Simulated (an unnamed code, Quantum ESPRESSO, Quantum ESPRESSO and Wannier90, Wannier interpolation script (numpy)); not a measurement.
## Berry curvature and Hall response of 2H ReClI monolayer

How large a transverse current does the Berry curvature of 2H ReClI monolayer drive, and how does it follow the filling?

Method: PBE with U = 1.5 eV on Re, plane waves, spinors with spin–orbit coupling; Wannier interpolation, in Quantum ESPRESSO and Wannier90.

## Step 1: The starting structure

The cell holds 3 atoms: 1 Re, 1 Cl and 1 I. Cell: a = 3.459 Å, b = 3.459 Å, c = 16.490 Å, α = 90.0°, β = 90.0°, γ = 120.0°. own sheet built from covalent radii, 13 A of vacuum; start for a relaxation. Vacuum lies along c.

 

## Step 2: Coarse relaxation

The built sheet is only a guess, so atoms and in-plane cell are relaxed first, cheaply: no spin–orbit coupling and a coarse mesh. The height of the cell is held.

Contents of input.yaml:

```yaml
crystal:
  lattice:
    - [3.45891, 0.0, 0.0]
    - [-1.729455, 2.995504, 0.0]
    - [0.0, 0.0, 16.49]
  atoms:
    - { symbol: Re, position: [0.0, 0.0, 0.51117086], spin: 2.0 }
    - { symbol: Cl, position: [0.33333333, 0.66666667, 0.60028495] }
    - { symbol: I, position: [0.33333333, 0.66666667, 0.38854419] }
magnetization:
  spin_polarized: true
kpoints:
  mp_grid: { grid: [6, 6, 1] }
scf:
  occupations: { method: fermi_dirac, width: 0.05 }
  max_iter: 100
hamiltonian:
  xc: pbe
  hubbard: { sites: [{ species: Re, l: d, u_eff: 1.5 }] }
relax:
  adjacent_minimum: "off"
  f_tol: 0.05
  max_steps: 40
  cell: { fix: [c, alpha, beta] }
```

Started as:

```
$ dft run input.yaml --threads 4 --pin off --max-ram 10240MiB --backend cpu --events-out ev --progress --plain --runs-dir out
```

Numbers of over 12 decimals in the logs are rounded to 6 here.

Output:

```text
Re: projections on atomic orbitals take those of the free atom [Kr 4d10 4f14] 5s2 5p6 5d5 6s2, of charge +0.00 (hamiltonian.pseudopotentials.projection_atoms); the dataset's partial waves leave at most 7.1e-5 of an orbital's norm unspanned inside its sphere
[...]
cell:  # Å, volume = 188.9953 Å³
    - [3.637892, 6.623672892881942e-18, 0]
    - [-1.818946, 3.150507, 0]
    - [0, 0, 16.49]
  atoms:
    - { symbol: Re, position: [-3.818627696608682e-17, -2.467162295326584e-17, 0.504489] }
    - { symbol: Cl, position: [0.333333, 0.666667, 0.601251] }
    - { symbol: I, position: [0.333333, 0.666667, 0.394260] }
[key lines of the parts left out:]
SCF converged after 10 iterations
Magnetization: 3.0004 μB (21.0002 up, 17.9998 down)
Free energy (F): -19456.747136 eV
Fermi energy:    1.779320 eV
P = ⅓ Tr σ = 0.0433 GPa (0.433 kbar)
```

The job ended after 12 s (4 threads of Arm Neoverse V1, shared host; peak memory 0.56 GiB).

Step by step:

```
step  energy less that of the first step (eV)  largest force component (eV/Å)  pressure (GPa)  volume (Å³)
   1                                   0.0000                          1.7103            2.37       170.86
   2                                  -0.2647                          0.3576            0.54       185.96
   3                                  -0.2775                          0.0518            0.02       188.42
   4                                  -0.2775                          0.0394            0.04       189.00
  5*                                  -0.2791                          0.0390            0.04       189.00
```

Relaxation steps marked * repeat the geometry before them on a plane-wave basis chosen anew for their cell, so energy and pressure can jump there.

Forces are held to the 6 operations that the run works with; a distortion that breaks them can't arise in this run.

```
cell as run  before  after  change
      a (Å)   3.459  3.638  +5.2 %
      b (Å)   3.459  3.638  +5.2 %
```

The atoms that moved most (Å, along periodic axes as changes of fractional coordinates times the final cell, across vacuum about the mean position):

```
atom     dx     dy      dz  length
 Re1  0.000  0.000  -0.110   0.110
  I3  0.000  0.000   0.094   0.094
 Cl2  0.000  0.000   0.016   0.016
```

Final coordinates:

```xyz
3
Lattice="3.6379 0.0000 0.0000 -1.8189 3.1505 0.0000 0.0000 0.0000 16.4900" Properties=species:S:1:pos:R:3
Re    0.0000    0.0000    8.3190
Cl    0.0000    2.1003    9.9146
I     0.0000    2.1003    6.5013
```

## Step 3: Relaxation

A finer mesh and a tighter force limit carry the relaxation on; a new start also renews the basis for the changed cell.

input.yaml, the sections that differ from step 2:

```yaml
crystal:
  lattice:
    - [3.6378922654, 0.0, 0.0]
    - [-1.8189461327, 3.1505071181, 0.0]
    - [0.0, 0.0, 16.49]
  atoms:
    - { symbol: Re, position: [0.0, 0.0, 0.5044891813], spin: 2.0 }
    - { symbol: Cl, position: [0.3333333333, 0.6666666667, 0.6012510053] }
    - { symbol: I, position: [0.3333333333, 0.6666666667, 0.3942598134] }
kpoints:
  mp_grid: { grid: [8, 8, 1] }
relax:
  adjacent_minimum: "off"
  f_tol: 0.01
  max_steps: 60
  cell: { fix: [c, alpha, beta] }
# magnetization, scf, hamiltonian: as in step 2
```

Output:

```text
[...]
Crystal: 3 atoms, lattice volume = 188.995 Å³
Basis set: ecut = 420 eV, 3643 PW (Γ), exchange–correlation on 50×50×240 points (8 copies of the dense FFT grid, shifted against one another)
Bands: 25, of which v1, the nominal top of the filled ones, is band 20 counted from 1 (19 counted from 0)
Symmetry: 6 space group operations
[...]
--- Relaxed structure (3 steps of the walk, 3 accepted, 1 SCFs on fresh bases) ---
[...]
cell:  # Å, volume = 189.7360 Å³
    - [3.645014, 0.0, 0]
    - [-1.822507, 3.156675, 0]
    - [0, 0, 16.49]
  atoms:
    - { symbol: Re, position: [1.3810635936752153e-19, -3.7007434155248937e-17, 0.504727] }
    - { symbol: Cl, position: [0.333333, 0.666667, 0.600986] }
    - { symbol: I, position: [0.333333, 0.666667, 0.394287] }
[key lines of the parts left out:]
SCF converged after 10 iterations
Magnetization: 3.0000 μB (21.0000 up, 18.0000 down)
Free energy (F): -19456.745952 eV
Fermi energy:    1.784392 eV
P = ⅓ Tr σ = 0.0060 GPa (0.060 kbar)
```

Elapsed: 13 s, on 4 threads; peak memory 0.57 GiB; 48 s of CPU time.

Relaxation path:

```
step  energy less that of the first step (eV)  largest force component (eV/Å)  pressure (GPa)  volume (Å³)
   1                                   0.0000                          0.0583            0.07       189.00
   2                                  -0.0001                          0.0474           -0.05       189.65
   3                                  -0.0003                          0.0073            0.01       189.74
  4*                                  -0.0003                          0.0072            0.01       189.74
```

Relaxation steps marked * repeat the geometry before them on a plane-wave basis chosen anew for their cell, so energy and pressure can jump there.

The run keeps the 6 symmetry operations that it works with, so distortions that break them were not tested.

```
cell as run  before  after  change
      a (Å)   3.638  3.645  +0.2 %
      b (Å)   3.638  3.645  +0.2 %
```

Final coordinates:

```
Re Cl I
1.0
     3.64501    0.00000    0.00000
    -1.82251    3.15668    0.00000
     0.00000    0.00000   16.49000
Re Cl I
1 1 1
Direct
  0.00000 0.00000 0.50473
  0.33333 0.66667 0.60099
  0.33333 0.66667 0.39429
```

The relaxations use PAW potentials, the runs below norm-conserving ones.

## Step 4: Self-consistent run

Anomalous and spin Hall currents need spin–orbit coupling here, so the states are spinors from the start. The run fixes the density and the energy scale for the windows of the Wannier step. With the coupling on, the direction of the moments lowers the symmetry and decides which components may be finite.

Starting order: parallel moments, majority spin along (0.00, 0.00, 1.00).

Contents of scf.in:

```
&control
  calculation = 'scf', prefix = 'w', outdir = './tmp', pseudo_dir = './pseudo'
/
&system
  ibrav = 0, nat = 3, ntyp = 3
  ecutwfc = 73
  occupations = 'smearing', smearing = 'fd', degauss = 0.003675
  nbnd = 39
  noncolin = .true., lspinorb = .true.
  starting_magnetization(1) = 0.200, angle1(1) = 0.0000, angle2(1) = 0.0000
/
&electrons
  conv_thr = 1e-09, mixing_beta = 0.2, mixing_mode = 'plain', electron_maxstep = 100
/
CELL_PARAMETERS angstrom
 3.64501433 0.00000000 0.00000000
 -1.82250716 3.15667501 0.00000000
 0.00000000 0.00000000 16.49000000
ATOMIC_SPECIES
 Re 1.0 Re.upf
 Cl 1.0 Cl.upf
 I 1.0 I.upf
ATOMIC_POSITIONS crystal
 Re 0.00000000 -0.00000000 0.50472685
 Cl 0.33333333 0.66666667 0.60098629
 I 0.33333333 0.66666667 0.39428687
K_POINTS automatic
 7 7 1 0 0 0
HUBBARD ortho-atomic
 U Re-5d 1.5
```

Started as:

```
$ OMP_NUM_THREADS=1 mpirun -n 4 pw.x -nk 4 -in scf.in > scf.out
```

Output:

```text
[excerpt: banner, timings and solver notes left out]
Program PWSCF v.7.5 starts
     bravais-lattice index     =            0
     lattice parameter (alat)  =       6.8881  a.u.
     unit-cell volume          =    1280.4021 (a.u.)^3
     number of atoms/cell      =            3
     number of atomic types    =            3
     number of electrons       =        29.00
     number of Kohn-Sham states=           39
     kinetic-energy cutoff     =      73.0000  Ry
     charge density cutoff     =     292.0000  Ry
     scf convergence threshold =      1.0E-09
     mixing beta               =       0.2000
     number of iterations used =            8  plain     mixing
     Exchange-correlation= PBE
                           (   1   4   3   4   0   0   0)
     Noncollinear calculation with spin-orbit
     Hubbard projectors: ortho-atomic
     Hubbard parameters of DFT+U (Dudarev formulation) in eV:
     U(Re-5d) =  1.5000
     Internal variables: lda_plus_u =T, lda_plus_u_kind = 0
     Internal variables: orbital_resolved =F, hub_pot_fix =F, apply_U = F
     celldm(1)=   6.888079  celldm(2)=   0.000000  celldm(3)=   0.000000
     celldm(4)=   0.000000  celldm(5)=   0.000000  celldm(6)=   0.000000
     crystal axes: (cart. coord. in units of alat)
[... cut ...]
     estimated scf accuracy    <       0.00000002 Ry
     total magnetization       =    -0.00    -0.00     2.67 Bohr mag/cell
     absolute magnetization    =     2.71 Bohr mag/cell
     End of self-consistent calculation
     convergence NOT achieved after 100 iterations: stopping
     XML data file, charge density
     Called by init_run:
     Called by electrons:
     Called by c_bands:
     Called by *egterg:
     Called by h_psi:
     General routines
     Parallel routines
     Hubbard U routines
=------------------------------------------------------------------------------=
   JOB DONE.
=------------------------------------------------------------------------------=
Note: The following floating-point exceptions are signalling: IEEE_UNDERFLOW_FLAG
Note: The following floating-point exceptions are signalling: IEEE_UNDERFLOW_FLAG
Note: The following floating-point exceptions are signalling: IEEE_UNDERFLOW_FLAG
Note: The following floating-point exceptions are signalling: IEEE_UNDERFLOW_FLAG
Note: The following floating-point exceptions are signalling: IEEE_UNDERFLOW_FLAG
Note: The following floating-point exceptions are signalling: IEEE_UNDERFLOW_FLAG
Note: The following floating-point exceptions are signalling: IEEE_UNDERFLOW_FLAG
[key lines of the parts left out:]
total energy              =    -232.33269165 Ry
```

Hardware: 4 MPI ranks.

The run stopped without converging, so none of its numbers is a property of the system.

## Step 5: Outcome

```yaml
hall_conductivities: none obtained
```

In words: The self-consistent run didn't converge, so no Wannier model was built.

[Logs and program files are shortened in this print: banners, set-up blocks, solver, clock and traceback lines can be left out without a mark of their own.]

[Logs are printed without paths, hosts, clocks, repeated set-up lines and the standing remarks that a program may print on its own settings, such as how far it seeks lower states.]

[Hosts, paths, dates, database ids (printed as entryN), source tags and the programs' standing remarks are cut or masked in the printed files.]

[Where a cell is said to come from a database of computed structures, the database is the Materials Project.]

[Lattice constants of own cells that a recipe calls measured were typed without a cited source.]
